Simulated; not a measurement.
# 2H-MoSSe bilayer (2H stacking) in a perpendicular field, part 3 of 4

Aim: how the 2H-MoSSe bilayer (2H stacking) screens a field along its normal, and what the field does to its bands. A positive field points along +c.

Plane-wave DFT, PBE-D3(BJ), built-in PAW (the session's first sound run).

So far, gap along the path (eV): step 3 (single point, field 0) 0.870; step 5 (field -0.03 V/Å) 0.887; step 6 (field 0.15 V/Å) 0.780; step 7 (field 0.25 V/Å) 0.715; step 8 (field -0.25 V/Å) 0.994.

### Step 9. Response, atoms held

This step: plane-wave DFT, PBE-D3(BJ), built-in PAW; response to a field along the normal, atoms held.

The dipoles give the slope, and the difference of two potentials shows where the field is screened.

Numbers from this step:

- equivalent conductor thickness p/(ε₀AE): 10.81 Å
- distance between the outer atoms: 9.457 Å

Dipole of the cell against applied field:

```csv
applied field (V/Å),dipole of the cell (e·Å)
-0.250,-0.203
-0.030,-0.0855
0.000,-0.0695
0.030,-0.0534
0.150,0.0108
0.250,0.0643
```

Local field over the applied field, running mean. From the potentials at -0.03 and 0.03 V/Å; running mean over 2.5 Å. Local field over applied field against z:

| z (Å) | local field over applied field |
| --- | --- |
| 4.5 | 0.998 |
| 5.0 | 0.995 |
| 5.5 | 0.985 |
| 6.0 | 0.960 |
| 6.5 | 0.899 |
| 7.0 | 0.781 |
| 7.5 | 0.619 |
| 8.0 | 0.443 |
| 8.5 | 0.270 |
| 9.0 | 0.136 |
| 9.5 | 0.0670 |
| 10.0 | 0.0397 |
| 10.5 | 0.0305 |
| 11.0 | 0.0387 |
| 11.5 | 0.0575 |
| 12.0 | 0.0942 |
| 12.5 | 0.160 |
| 13.0 | 0.222 |
| 13.5 | 0.249 |
| 14.0 | 0.243 |
| 14.5 | 0.199 |
| 15.0 | 0.128 |
| 15.5 | 0.0713 |
| 16.0 | 0.0443 |
| 16.5 | 0.0336 |
| 17.0 | 0.0354 |
| 17.5 | 0.0550 |
| 18.0 | 0.0933 |
| 18.5 | 0.186 |
| 19.0 | 0.335 |
| 19.5 | 0.511 |
| 20.0 | 0.684 |
| 20.5 | 0.833 |
| 21.0 | 0.929 |
| 21.5 | 0.974 |
| 22.0 | 0.991 |
| 22.5 | 0.997 |
| 23.0 | 0.999 |

Electrons, planar mean, per unit field. The induced electron density by z:

z (Å), induced electron density (e/Å³ per V/Å) and a bar from the least value:
```
        5    0.00002 ############
        6    0.00019 #############
        7    0.00128 ##################
        8    0.00356 ##############################
        9    0.00082 ################
       10   -0.00071 ########
       11    0.00023 #############
       12   -0.00068 ########
       13   -0.00189 ##
       14    0.00140 ###################
       15    0.00079 ################
       16   -0.00034 ##########
       17    0.00017 #############
       18   -0.00053 #########
       19   -0.00232 
       20   -0.00215 #
       21   -0.00034 ##########
       22   -0.00004 ############
       23    0.00000 ############
```

The smaller of the gaps on the path and on the k-mesh, counted as 0 under 0.03 eV. The gap by applied field:

| applied field (V/Å) | gap (eV) |
| --- | --- |
| -0.250 | 0.994 |
| -0.030 | 0.887 |
| 0.000 | 0.870 |
| 0.030 | 0.853 |
| 0.150 | 0.780 |
| 0.250 | 0.715 |

By hand: between -0.03 and 0.03 V/Å the dipole changes by 0.03207 e·Å, a slope of 0.5344 e·Å²/V. A perfect conductor of thickness t has p = ε₀AEt, so t = 180.95 × 0.5344 / 8.949 = 10.81 Å (e/ε₀ = 180.95 V·Å, A in Å²).

The induced dipole is that of a conductor 10.81 Å thick.

### Step 10. Relaxing in the field, field 0.1 V/Å

This step: plane-wave DFT, PBE-D3(BJ), built-in PAW.

Now the atoms may follow the field. A weak field makes forces of meV/Å to tens of meV/Å, so the force tolerance is set well below the usual one.

input.yaml reads:

```yaml
crystal:
  lattice:
    - [3.214508644, 0.0, 0.0]
    - [-1.607254322, 2.7838461464, 0.0]
    - [0.0, 0.0, 27.4574221067]
  atoms:
    - { symbol: Se, position: [0.3333333333, 0.6666666667, 0.3277802251] }
    - { symbol: Mo, position: [0.0, 0.0, 0.3900399694] }
    - { symbol: S, position: [0.3333333333, 0.6666666667, 0.4458625747] }
    - { symbol: Se, position: [0.0, 0.0, 0.5541124515] }
    - { symbol: Mo, position: [0.3333333333, 0.6666666667, 0.6163526806] }
    - { symbol: S, position: [0.0, 0.0, 0.6722197749] }
kpoints:
  mp_grid: { grid: [12, 12, 1] }
hamiltonian:
  xc: pbe
  dispersion: d3bj
scf:
  occupations: { method: fermi_dirac, width: 0.05 }
  convergence: { dr2_threshold: 1.0e-10 }
efield:
  axis: 3
  dipole_correction: true
  ramp_position: 0.97
  ramp_width: 0.06
  amplitude: 0.1
relax:
  f_tol: 0.001
  max_steps: 60
output:
  write_potential: true
  write_density: true
  volumetric_format: npy
```

Run with:

```bash
$ dft run input.yaml --threads 4 --pin off --max-ram 6144MiB --backend cpu --events-out ev --progress --plain --runs-dir out
```

Numbers of over 12 decimals in the logs are rounded to 6 here.

Log:

```text
[...]
Crystal: 6 atoms, lattice volume = 245.708 Å³
Basis set: ecut = 420 eV, 4867 PW (Γ), exchange–correlation on 48×48×384 points (8 copies of the dense FFT grid, shifted against one another)
Bands: 44, of which v1, the nominal top of the filled ones, is band 36 counted from 1 (35 counted from 0)
Symmetry: 6 space group operations
[...]
k-points: 19 of 144 (time reversal used)
[...]
SCF iter   1: F=—  HF=-22663.699384 eV  |F-HF|=—  |Δ(HF+E_count)|=         —  Δρ=5.35e-2  dr2=1.08e1  ethr=3.10e-3  p=0.058 e·Å  D=4.30e-2 V/Å  ΔV_dip=-1.18 eV  dr2_dipole=1.77e-1  V_vac-E_F(+/−)=5.80/4.46 eV  ⟨swp⟩=11.1  Hψ=3993  notcnv=0
[...]
SCF iter  16: F=-22661.262819 eV  HF=-22661.262819 eV  |F-HF|=1.16e-10  |Δ(HF+E_count)|=  3.35e-10  Δρ=1.23e-7  dr2=8.24e-11  ethr=1.00e-12  p=-0.016 e·Å  D=-1.18e-2 V/Å  ΔV_dip=0.32 eV  dr2_dipole=8.56e-12  V_vac-E_F(+/−)=6.16/3.31 eV  ⟨swp⟩=6.9  Hψ=4900  notcnv=0
SCF 1 converged in 16 iterations: F = -22661.262819 eV  dr2 = 8.24e-11
[...]
relax step   1: F+E_penalty+E_count = -22661.26281919 eV  Δ(F+E_penalty+E_count) = +0.000e0 eV  max|allowed force component| = 1.128e-2 eV/Å  Δτ_max = 0.0000 Å  (16 SCF iters, accepted)
[...]
SCF iter   9: F=-22661.262821 eV  HF=-22661.262821 eV  |F-HF|=1.82e-11  |Δ(HF+E_count)|=  4.73e-11  Δρ=4.90e-8  dr2=1.30e-11  ethr=1.00e-12  p=-0.016 e·Å  D=-1.17e-2 V/Å  ΔV_dip=0.32 eV  dr2_dipole=4.26e-13  V_vac-E_F(+/−)=6.15/3.31 eV  ⟨swp⟩=7.0  Hψ=3765  notcnv=0
SCF 2 converged in 9 iterations: F = -22661.262821 eV  dr2 = 1.30e-11
relax step   2: F+E_penalty+E_count = -22661.26282103 eV  Δ(F+E_penalty+E_count) = -1.838e-6 eV  max|allowed force component| = 6.160e-3 eV/Å  Δτ_max = 0.0010 Å  (9 SCF iters, accepted)
SCF iter   1: F=—  HF=-22661.262823 eV  |F-HF|=—  |Δ(HF+E_count)|=         —  Δρ=9.39e-5  dr2=1.63e-5  ethr=2.89e-7  p=-0.016 e·Å  D=-1.17e-2 V/Å  ΔV_dip=0.32 eV  dr2_dipole=5.31e-9  V_vac-E_F(+/−)=6.15/3.31 eV  ⟨swp⟩=2.0  Hψ=1484  notcnv=0  defer=26
[...]
SCF iter   8: F=-22661.262823 eV  HF=-22661.262823 eV  |F-HF|=1.71e-10  |Δ(HF+E_count)|=  2.47e-10  Δρ=1.23e-7  dr2=6.88e-11  ethr=1.00e-12  p=-0.016 e·Å  D=-1.17e-2 V/Å  ΔV_dip=0.32 eV  dr2_dipole=9.15e-13  V_vac-E_F(+/−)=6.15/3.31 eV  ⟨swp⟩=7.1  Hψ=5016  notcnv=0
SCF 3 converged in 8 iterations: F = -22661.262823 eV  dr2 = 6.88e-11
relax step   3: F+E_penalty+E_count = -22661.26282272 eV  Δ(F+E_penalty+E_count) = -1.696e-6 eV  max|allowed force component| = 1.459e-3 eV/Å  Δτ_max = 0.0014 Å  (8 SCF iters, accepted)
SCF iter   1: F=—  HF=-22661.262829 eV  |F-HF|=—  |Δ(HF+E_count)|=         —  Δρ=4.49e-5  dr2=3.70e-6  ethr=5.16e-8  p=-0.016 e·Å  D=-1.17e-2 V/Å  ΔV_dip=0.32 eV  dr2_dipole=9.72e-9  V_vac-E_F(+/−)=6.15/3.31 eV  ⟨swp⟩=2.0  Hψ=1491  notcnv=0  defer=26
[...]
SCF iter   8: F=-22661.262823 eV  HF=-22661.262823 eV  |F-HF|=1.82e-10  |Δ(HF+E_count)|=  9.09e-11  Δρ=6.88e-8  dr2=2.69e-11  ethr=1.00e-12  p=-0.016 e·Å  D=-1.17e-2 V/Å  ΔV_dip=0.32 eV  dr2_dipole=4.97e-13  V_vac-E_F(+/−)=6.15/3.31 eV  ⟨swp⟩=6.6  Hψ=4675  notcnv=0
SCF 4 converged in 8 iterations: F = -22661.262823 eV  dr2 = 2.69e-11
relax step   4: F+E_penalty+E_count = -22661.26282329 eV  Δ(F+E_penalty+E_count) = -5.611e-7 eV  max|allowed force component| = 1.315e-4 eV/Å  Δτ_max = 0.0006 Å  (8 SCF iters, accepted)
[...]
the band table was solved once a step of the walk had ended and its energy, with any forces and stress, was formed, with the checks that follow a solve (4208 applications of the Hamiltonian). They found nothing against the state; the energy, forces and stress were not computed again (output.eigenvalues in the input reference)
[...]
SCF converged after 8 iterations
Free energy (F): -22661.262823 eV
[...]
Internal energy: -22661.262806 eV  (E = F + TS)
E sigma→0 (E₀):  -22661.262815 eV
Entropy (-TS):   -0.000017 eV (-0.003 meV/atom)
Fermi energy:    3.037465 eV
Dipole field:    D = -0.011741 V/Å  (p = -0.015943 e·Å, saw-weighted, corrected)
Work function:   not extracted (applied field tilts the vacuum); planar V_es + V_field profile in the machine report
[...]
--- Forces (eV/Å), atoms counted from 1 ---
  atom   1  Se    -0.00000000     0.00000000    -0.00000684
  atom   2  Mo    -0.00000000     0.00000000    -0.00001351
  atom   3  S     -0.00000000     0.00000000    -0.00012959
  atom   4  Se     0.00000000    -0.00000000     0.00007661
  atom   5  Mo     0.00000000    -0.00000000     0.00009107
  atom   6  S      0.00000000    -0.00000000    -0.00000633
  max |Σ_I F_I| component: 1.14e-5 eV/Å
--- Band table (eV; the first three rows and the last of 19) ---
  k-point 0: bands = [... 32 lower, 1.3874, 1.3874, 2.0348, 2.6767, 4.6770, 4.6770, 5.0296, 5.0296, ... 4 higher]
  k-point 1: bands = [... 32 lower, 1.2477, 1.3476, 2.0689, 2.5582, 4.5191, 4.6686, 4.7473, 4.9795, ... 4 higher]
  k-point 2: bands = [... 32 lower, 1.0120, 1.2449, 1.8018, 2.2504, 3.9783, 4.4527, 4.5035, 4.9256, ... 4 higher]
  k-point 18: bands = [... 32 lower, -0.1363, 0.3963, 1.8012, 2.5185, 3.4907, 4.2105, 4.4938, 5.1824, ... 4 higher]
--- Relaxed structure (4 steps of the walk, 4 accepted, 0 SCFs on fresh bases) ---
  F+E_penalty+E_count = -22661.26282329 eV   max|allowed force component| = 1.315e-4 eV/Å
  atoms:
    - { symbol: Se, position: [0.333333, 0.666667, 0.327792] }
    - { symbol: Mo, position: [0, -2.775557561562894e-17, 0.390034] }
    - { symbol: S, position: [0.333333, 0.666667, 0.445869] }
    - { symbol: Se, position: [0, -2.7755575615628892e-17, 0.554118] }
    - { symbol: Mo, position: [0.333333, 0.666667, 0.616341] }
    - { symbol: S, position: [0, -2.7755575615628892e-17, 0.672214] }
```

Wall time 22 s (4 threads of Arm Neoverse V1, shared host); peak memory 0.63 GiB; 86 s of CPU time.

Hardly anything moved in the relaxation; the energy changed by under 0.2 meV an atom.

Numbers from this step:

```yaml
dipole_along_the_normal: -0.01594 e·Å
```

The relaxation took 4 steps and lowered the energy by 4.1e-6 eV; the largest force on the free atoms ends at 1.3e-4 eV/Å.

The dipole is -0.0159 e·Å, 0.0535 e·Å from its value without field, and the gap on the mesh 0.812 eV.

### Step 11. Relaxing in the field, field -0.1 V/Å

The opposite sign, again from the field-free geometry; the difference of the two cancels what relaxes without a field.

input.yaml, as its differences from that of step 10:

```diff
@@ -25,3 +25,3 @@
   ramp_width: 0.06
-  amplitude: 0.1
+  amplitude: -0.1
 relax:
```

Log:

```text
[...]
Crystal: 6 atoms, lattice volume = 245.708 Å³
Basis set: ecut = 420 eV, 4867 PW (Γ), exchange–correlation on 48×48×384 points (8 copies of the dense FFT grid, shifted against one another)
Bands: 44, of which v1, the nominal top of the filled ones, is band 36 counted from 1 (35 counted from 0)
Symmetry: 6 space group operations
[...]
F+E_penalty+E_count = -22661.27671815 eV   max|allowed force component| = 2.918e-5 eV/Å
  atoms:
    - { symbol: Se, position: [0.333333, 0.666667, 0.327742] }
    - { symbol: Mo, position: [0, -2.775557561562892e-17, 0.390009] }
    - { symbol: S, position: [0.333333, 0.666667, 0.445816] }
    - { symbol: Se, position: [0, -2.7755575615628904e-17, 0.554149] }
    - { symbol: Mo, position: [0.333333, 0.666667, 0.616398] }
    - { symbol: S, position: [0, -2.7755575615628904e-17, 0.672253] }
[key lines of the parts left out:]
SCF converged after 6 iterations
Free energy (F): -22661.276718 eV
Fermi energy:    3.058087 eV
Dipole field:    D = -0.090567 V/Å  (p = -0.122978 e·Å, saw-weighted, corrected)
```

Run time: 26 s. Hardware: 4 threads; peak memory 0.63 GiB; 99 s of CPU time.

No atom moved by 0.005 Å in the relaxation.

Numbers from this step:

| Item | Value |
| --- | --- |
| dipole along the normal | -0.1230 e·Å |

The relaxation took 5 steps and lowered the energy by 4.2e-6 eV; the largest force on the free atoms ends at 2.9e-5 eV/Å.

The dipole is -0.123 e·Å, -0.0535 e·Å from its value without field, and the gap on the mesh 0.926 eV.

### Step 12. Response, atoms relaxed

This step: plane-wave DFT, PBE-D3(BJ), built-in PAW; response to a field along the normal, atoms relaxed.

The same analysis on the two relaxed runs holds the ionic part too; their mesh is coarser, so small differences from the held value can come from that.

Numbers from this step:

```
equivalent conductor thickness p/(ε₀AE) : 10.82 Å
distance between the outer atoms        : 9.459 Å
```

Dipole of the cell against applied field:

```
applied field (V/Å)  dipole of the cell (e·Å)
            -0.1000                    -0.123
             0.1000                   -0.0159
```

Local field over the applied field, running mean. From the potentials at -0.1 and 0.1 V/Å; running mean over 2.5 Å. The local field over applied field by z:

```
z (Å)  local field over applied field
  4.5                           0.998
  5.0                           0.995
  5.5                           0.986
  6.0                           0.962
  6.5                           0.910
  7.0                           0.816
  7.5                           0.624
  8.0                           0.438
  8.5                           0.254
  9.0                           0.148
  9.5                          0.0289
 10.0                          0.0153
 10.5                          0.0580
 11.0                          0.0488
 11.5                         -0.0118
 12.0                          0.0750
 12.5                           0.167
 13.0                           0.173
 13.5                           0.238
 14.0                           0.281
 14.5                           0.208
 15.0                          0.0719
 15.5                          0.0568
 16.0                           0.111
 16.5                          0.0688
 17.0                          0.0490
 17.5                           0.138
 18.0                           0.156
 18.5                           0.137
 19.0                           0.305
 19.5                           0.507
 20.0                           0.662
 20.5                           0.803
 21.0                           0.923
 21.5                           0.972
 22.0                           0.990
 22.5                           0.997
 23.0                           0.999
```

The induced electron density oscillates, so the rows of the table below give means over windows of 1 Å about each position, cut where the curve ends. Its maxima inside the range that stand out by 2 % of the span (Å: e/Å³ per V/Å): 7.6: 0.00213, 9.3: 0.0292, 11.2: 0.00414, 15.0: 0.0200, 16.4: 0.0124, 18.0: -0.00156. Its minima: 8.7: -0.0291, 10.3: -0.00516, 11.7: -0.00175, 15.4: -0.0176, 17.4: -0.0114, 19.3: -0.00600.

Electrons, planar mean, per unit field. Table of induced electron density by z; means over each step:

| z (Å) | induced electron density (e/Å³ per V/Å) |
| --- | --- |
| 5 | 2.7e-5 |
| 6 | 2.2e-4 |
| 7 | 0.00119 |
| 8 | -9.1e-4 |
| 9 | 4.6e-4 |
| 10 | -1.7e-5 |
| 11 | 0.00165 |
| 12 | -5.3e-4 |
| 13 | 0.00107 |
| 14 | 0.00263 |
| 15 | 0.00559 |
| 16 | 7.6e-4 |
| 17 | -0.00139 |
| 18 | -0.00341 |
| 19 | -0.00410 |
| 20 | -0.00275 |
| 21 | -4.3e-4 |
| 22 | -5.1e-5 |
| 23 | -6.1e-6 |

The induced dipole is that of a conductor 10.82 Å thick.

### Step 13. Same geometry, cutoff 420 eV, functional LDA

This step: plane-wave DFT, LDA, built-in PAW.

The geometry is kept and the functional is LDA; other changes against the main runs: SCF threshold 1.0e-10 → 1.0e-09 eV, k-mesh 18×18×1 → 6×6×1 and no dispersion term, which doesn't act on the electrons.

input.yaml, as its differences from that of step 11:

```diff
@@ -13,9 +13,8 @@
 kpoints:
-  mp_grid: { grid: [12, 12, 1] }
+  mp_grid: { grid: [6, 6, 1] }
 hamiltonian:
-  xc: pbe
-  dispersion: d3bj
+  xc: lda
 scf:
   occupations: { method: fermi_dirac, width: 0.05 }
-  convergence: { dr2_threshold: 1.0e-10 }
+  convergence: { dr2_threshold: 1.0e-09 }
 efield:
@@ -25,6 +24,3 @@
   ramp_width: 0.06
-  amplitude: -0.1
-relax:
-  f_tol: 0.001
-  max_steps: 60
+  amplitude: 0.1
 output:
```

Log:

```text
[...]
Crystal: 6 atoms, lattice volume = 245.708 Å³
Basis set: ecut = 420 eV, 4867 PW (Γ)
Bands: 44, of which v1, the nominal top of the filled ones, is band 36 counted from 1 (35 counted from 0)
Symmetry: 6 space group operations
[...]
k-points: 7 of 36 (time reversal used)
[...]
SCF iter   1: F=—  HF=-22198.867185 eV  |F-HF|=—  |Δ(HF+E_count)|=         —  Δρ=5.40e-2  dr2=1.07e1  ethr=3.10e-3  p=0.058 e·Å  D=4.30e-2 V/Å  ΔV_dip=-1.18 eV  dr2_dipole=1.25e-1  V_vac-E_F(+/−)=6.08/4.74 eV  ⟨swp⟩=11.0  Hψ=1465  notcnv=0
[...]
SCF iter  15: F=-22196.236703 eV  HF=-22196.236703 eV  |F-HF|=4.95e-10  |Δ(HF+E_count)|=  1.53e-10  Δρ=2.74e-7  dr2=4.62e-10  ethr=1.39e-12  p=-0.012 e·Å  D=-8.72e-3 V/Å  ΔV_dip=0.24 eV  dr2_dipole=4.39e-13  V_vac-E_F(+/−)=6.37/3.61 eV  ⟨swp⟩=1.0  Hψ=688  notcnv=0
SCF 1 converged in 15 iterations: F = -22196.236703 eV  dr2 = 4.62e-10
[...]
SCF converged after 15 iterations
Free energy (F): -22196.236703 eV
[...]
Internal energy: -22196.236655 eV  (E = F + TS)
E sigma→0 (E₀):  -22196.236679 eV
Entropy (-TS):   -0.000047 eV (-0.008 meV/atom)
Fermi energy:    2.766819 eV
Dipole field:    D = -0.008722 V/Å  (p = -0.011843 e·Å, saw-weighted, corrected)
Work function:   not extracted (applied field tilts the vacuum); planar V_es + V_field profile in the machine report
[...]
--- Band table (eV; the first three rows and the last of 7) ---
  k-point 0: bands = [... 32 lower, 1.1091, 1.1091, 1.7833, 2.4157, 4.4463, 4.4463, 4.7831, 4.7831, ... 4 higher]
  k-point 1: bands = [... 32 lower, 0.7328, 0.9839, 1.5690, 1.9754, 3.7075, 4.1771, 4.2679, 4.6416, ... 4 higher]
  k-point 2: bands = [... 32 lower, 0.5495, 0.7606, 1.2283, 1.3242, 3.6208, 3.7595, 4.3380, 4.4431, ... 4 higher]
  k-point 6: bands = [... 32 lower, -0.3652, 0.1490, 1.5532, 2.2281, 3.2421, 3.9193, 4.2051, 4.9375, ... 4 higher]
```

Wall time 3.5 s (4 threads); peak memory 0.55 GiB.

Numbers from this step:

```yaml
dipole_along_the_normal: -0.01184 e·Å
```

The dipole is -0.0118 e·Å.

### Step 14. Same geometry, cutoff 420 eV, functional LDA (run 2)

The same run in the opposite field.

input.yaml, as its differences from that of step 13:

```diff
@@ -24,3 +24,3 @@
   ramp_width: 0.06
-  amplitude: 0.1
+  amplitude: -0.1
 output:
```

Log:

```text
[...]
Crystal: 6 atoms, lattice volume = 245.708 Å³
Basis set: ecut = 420 eV, 4867 PW (Γ)
Bands: 44, of which v1, the nominal top of the filled ones, is band 36 counted from 1 (35 counted from 0)
Symmetry: 6 space group operations
[...]
k-points: 7 of 36 (time reversal used)
[...]
k-point 0: bands = [... 32 lower, 1.0449, 1.0449, 1.7723, 2.3879, 4.5224, 4.5224, 4.8731, 4.8731, ... 4 higher]
  k-point 1: bands = [... 32 lower, 0.6721, 0.9835, 1.5875, 1.9011, 3.8025, 4.2110, 4.3479, 4.6144, ... 4 higher]
  k-point 2: bands = [... 32 lower, 0.6349, 0.7894, 1.1653, 1.2508, 3.7019, 3.8416, 4.3105, 4.3792, ... 4 higher]
  k-point 6: bands = [... 32 lower, -0.3380, 0.0836, 1.6361, 2.1655, 3.3252, 3.8546, 4.2657, 5.0228, ... 4 higher]
[key lines of the parts left out:]
SCF converged after 16 iterations
Free energy (F): -22196.249807 eV
Fermi energy:    2.790293 eV
Dipole field:    D = -0.087759 V/Å  (p = -0.119166 e·Å, saw-weighted, corrected)
```

Wall time 3.5 s (4 threads); peak memory 0.55 GiB; 13 s of CPU time.

The dipole is -0.119 e·Å.

### Step 15. Response at this level

This step: plane-wave DFT, LDA, built-in PAW; response to a field along the normal, atoms held.

The two signs of the field give the slope at this level.

This step gave:

```
equivalent conductor thickness p/(ε₀AE) : 10.85 Å
distance between the outer atoms        : 9.457 Å
```

The induced dipole is that of a conductor 10.85 Å thick.

### Step 16. Same geometry, cutoff 420 eV, functional PBE

This step: plane-wave DFT, PBE, built-in PAW.

The geometry is kept and the functional is PBE; other changes against the main runs: SCF threshold 1.0e-10 → 1.0e-09 eV, k-mesh 18×18×1 → 6×6×1 and no dispersion term, which doesn't act on the electrons.

input.yaml, as its differences from that of step 14:

```diff
@@ -15,3 +15,3 @@
 hamiltonian:
-  xc: lda
+  xc: pbe
 scf:
@@ -24,3 +24,3 @@
   ramp_width: 0.06
-  amplitude: -0.1
+  amplitude: 0.1
 output:
```

Log:

```text
[...]
Crystal: 6 atoms, lattice volume = 245.708 Å³
Basis set: ecut = 420 eV, 4867 PW (Γ)
Bands: 44, of which v1, the nominal top of the filled ones, is band 36 counted from 1 (35 counted from 0)
Symmetry: 6 space group operations
[...]
k-points: 7 of 36 (time reversal used)
[...]
k-point 0: bands = [... 32 lower, 1.3875, 1.3875, 2.0360, 2.6759, 4.6798, 4.6798, 5.0318, 5.0318, ... 4 higher]
  k-point 1: bands = [... 32 lower, 1.0131, 1.2450, 1.8027, 2.2495, 3.9799, 4.4547, 4.5065, 4.9252, ... 4 higher]
  k-point 2: bands = [... 32 lower, 0.7766, 1.0042, 1.4938, 1.6043, 3.8879, 4.0043, 4.6372, 4.7265, ... 4 higher]
  k-point 6: bands = [... 32 lower, -0.1359, 0.3953, 1.8045, 2.5187, 3.4925, 4.2093, 4.4955, 5.1854, ... 4 higher]
[key lines of the parts left out:]
SCF converged after 16 iterations
Free energy (F): -22658.898525 eV
Fermi energy:    3.033591 eV
Dipole field:    D = -0.011556 V/Å  (p = -0.015692 e·Å, saw-weighted, corrected)
```

The job ended after 3.7 s (4 threads; peak memory 0.57 GiB; 14 s of CPU time).

The dipole is -0.0157 e·Å.

(Part 3 of 4 ends here.)

[Logs are printed without paths, hosts, clocks, repeated set-up lines and the standing remarks that a program may print on its own settings, such as how far it seeks lower states.]

[Hosts, paths, dates, database ids (printed as entryN), source tags and the programs' standing remarks are cut or masked in the printed files.]

[Maps of the electrostatic potential energy from the program leave out the sawtooth potential of an applied field or a dipole correction, so their vacuum need not be flat; planar profiles and work functions include it.]
